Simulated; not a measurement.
## Ga2S3 (alpha (ferroelectric) quintuple layer): G0W0 under other settings

Aim: change settings of a G0W0 run on Ga2S3 (alpha (ferroelectric) quintuple layer) and see what moves.

Calculated with an electronic-structure code; G0W0 on PBE, plane waves, PAW; PAW set soft_1.

Report form: the programs' logs are mostly left out.

In doubt: GW ran without a cut-off Coulomb interaction for the vacuum (step 4), so the values of those runs are not to be relied on.

## Step 1: Set-up

The cell holds 5 atoms: 3 S and 2 Ga. Cell: a = 3.646 Å, b = 3.646 Å, c = 35.100 Å, α = 90.0°, β = 90.0°, γ = 120.0°. Vacuum lies along c.

The structure was relaxed with PBE. The runs that relaxed it are not among those shown. The Coulomb interaction is cut off across the vacuum.

## Step 2: The base run: 3×3×1 mesh, 223 empty bands, screening to 39 eV, PAW set soft_1 files

Now the one-shot GW correction: screening in the RPA, then the self-energy of the levels asked for. This step takes PAW set soft_1 files.

File input.yaml:

```yaml
crystal:
  lattice:
    - [3.6458057, 0.0, 0.0]
    - [-1.82290285, 3.1573603534, 0.0]
    - [0.0, 0.0, 35.1]
  atoms:
    - { symbol: S, position: [0.0, 0.0, 0.5847783428] }
    - { symbol: Ga, position: [0.3333333333, 0.6666666667, 0.5548184617] }
    - { symbol: S, position: [0.3333333333, 0.6666666667, 0.4916661319] }
    - { symbol: Ga, position: [0.6666666667, 0.3333333333, 0.4476090537] }
    - { symbol: S, position: [0.0, 0.0, 0.4152216572] }
  periodic: [true, true, false]
kpoints:
  mp_grid: { grid: [3, 3, 1] }
hamiltonian:
  xc: pbe
  pseudopotentials: { kind: paw, paw: { folder: soft_1 } }
scf:
  occupations: { method: fixed }
gw:
  n_empty_bands: 223
  ecut_chi: 39.0
  qp_bands: [v2, c2]
  qp_kpoints: band_edges
  screening: { model: contour_deformation }
```

Launch:

```console
> dft run input.yaml --threads 4 --pin off --max-ram 17510MiB --backend cpu --events-out ev --progress --plain --runs-dir out
```

The job ended after 23 s (4 threads of Arm Neoverse V2, shared host; peak memory 1.7 GiB).

Numbers from this step:

```yaml
bands_summed: 245
plane_waves_in_the_screening_matrix: 197
q_points_in_the_mesh: 9
g0w0_gap_on_the_mesh: 2.785 eV
k_of_the_valence_top: 0, 0.3333, 0
k_of_the_conduction_bottom: 0, 0, 0
starting_gap_on_the_mesh: 1.780 eV
z_at_the_valence_top: 0.7332
z_at_the_conduction_bottom: 0.7644
least_direct_g0w0_gap_on_the_computed_points: 2.860 eV
```

The gap on the mesh goes from 1.78 eV to 2.78 eV, a correction of +1.01 eV. Between the two edge states, bare exchange in place of the xc potential would open the gap by 7.17 eV, and correlation takes back 6.16 eV.

## Step 3: Variant: taller cell

The cell differs from the one that the last finished run ended in (c 35.100 → 47.100 Å).

input.yaml, the sections that differ from step 2:

```yaml
crystal:
  lattice:
    - [3.6458057, 0.0, 0.0]
    - [-1.82290285, 3.1573603534, 0.0]
    - [0.0, 0.0, 47.1]
  atoms:
    - { symbol: S, position: [0.0, 0.0, 0.563178765] }
    - { symbol: Ga, position: [0.3333333333, 0.6666666667, 0.5408519746] }
    - { symbol: S, position: [0.3333333333, 0.6666666667, 0.4937894104] }
    - { symbol: Ga, position: [0.6666666667, 0.3333333333, 0.4609570655] }
    - { symbol: S, position: [0.0, 0.0, 0.436821235] }
  periodic: [true, true, false]
gw:
  n_empty_bands: 299
  ecut_chi: 39.0
  qp_bands: [v2, c2]
  qp_kpoints: band_edges
  screening: { model: contour_deformation }
# kpoints, hamiltonian, scf: as in step 2
```

Run time: 44 s. Hardware: 4 threads; peak memory 2.8 GiB.

The G0W0 gap on the mesh is 2.787 eV.

Against the base:

| setting | base | variant |
| --- | --- | --- |
| empty bands | 223 | 299 |
| cell height (Å) | 35.1 | 47.1 |

| quantity | variant | base |
| --- | --- | --- |
| starting gap on the mesh | 1.780 | 1.780 |
| G0W0 gap on the mesh | 2.787 | 2.785 |
| least direct G0W0 gap on the computed points | 2.862 | 2.860 |
| Z at the valence top | 0.733 | 0.733 |
| Z at the conduction bottom | 0.764 | 0.764 |

## Step 4: Variant: repeated sheets, Coulomb interaction not cut

The cell differs from the one that the last finished run ended in (c 47.100 → 18.000 Å).

input.yaml, the sections that differ from step 3:

```yaml
crystal:
  lattice:
    - [3.6458057, 0.0, 0.0]
    - [-1.82290285, 3.1573603534, 0.0]
    - [0.0, 0.0, 18.0]
  atoms:
    - { symbol: S, position: [0.0, 0.0, 0.6653177684] }
    - { symbol: Ga, position: [0.3333333333, 0.6666666667, 0.6068960002] }
    - { symbol: S, position: [0.3333333333, 0.6666666667, 0.4837489573] }
    - { symbol: Ga, position: [0.6666666667, 0.3333333333, 0.3978376547] }
    - { symbol: S, position: [0.0, 0.0, 0.3346822316] }
  periodic: [true, true, true]
gw:
  n_empty_bands: 114
  ecut_chi: 39.0
  qp_bands: [v2, c2]
  qp_kpoints: band_edges
  screening: { model: contour_deformation }
# kpoints, hamiltonian, scf: as in step 3
```

Elapsed: 5.6 s, on 4 threads; peak memory 0.69 GiB; 19 s of CPU time.

Against the base:

| setting | base | variant |
| --- | --- | --- |
| empty bands | 223 | 114 |
| cell height (Å) | 35.1 | 18.0 |
| Coulomb cut-off | across the vacuum | none |

| quantity | variant | base |
| --- | --- | --- |
| starting gap on the mesh | 1.817 | 1.780 |
| G0W0 gap on the mesh | 2.872 | 2.785 |
| least direct G0W0 gap on the computed points | 2.918 | 2.860 |
| Z at the valence top | 0.735 | 0.733 |
| Z at the conduction bottom | 0.766 | 0.764 |

## Step 5: Results

| Item | Value |
| --- | --- |
| base | 2.78 eV, 23 s |
| taller cell | 2.79 eV, 44 s |
| repeated sheets, Coulomb interaction not cut | 2.87 eV, 5.6 s |

In words: Taller cell: the gap moves by +0.002 eV. The variant differs from the base in empty bands and cell height together, so the change can't be laid to one of them. Repeated sheets, Coulomb interaction not cut: the gap moves by +0.09 eV and the time by a factor of 0.25; such settings are too crude to quote. The variant differs from the base in empty bands, cell height and Coulomb cut-off together, so the change can't be laid to one of them. All runs here use a coarse mesh and modest cutoffs; they test settings and are not final values. Mesh or cutoff lie under what a gap needs, so these runs test behaviour and cost; their gaps are not to be quoted. The mesh in the plane is coarse for a sheet; gap and any exciton binding can still move on denser ones. The many-body steps are scalar-relativistic: spin-orbit coupling is not in them.

[Paths, hosts, dates, memory and timing lines, banners, echoed tables and standing remarks are left out of the program output.]

[Logs are printed without paths, hosts, clocks, repeated set-up lines and the standing remarks that a program may print on its own settings, such as how far it seeks lower states.]

[Runs of the session that timed out or met a known fault of the program may be left out.]

[Cells called generated may have been cut or substituted from an entry of the Crystallography Open Database or the Materials Project.]

[Hosts, paths, dates, database ids (printed as entryN), source tags and the programs' standing remarks are cut or masked in the printed files.]
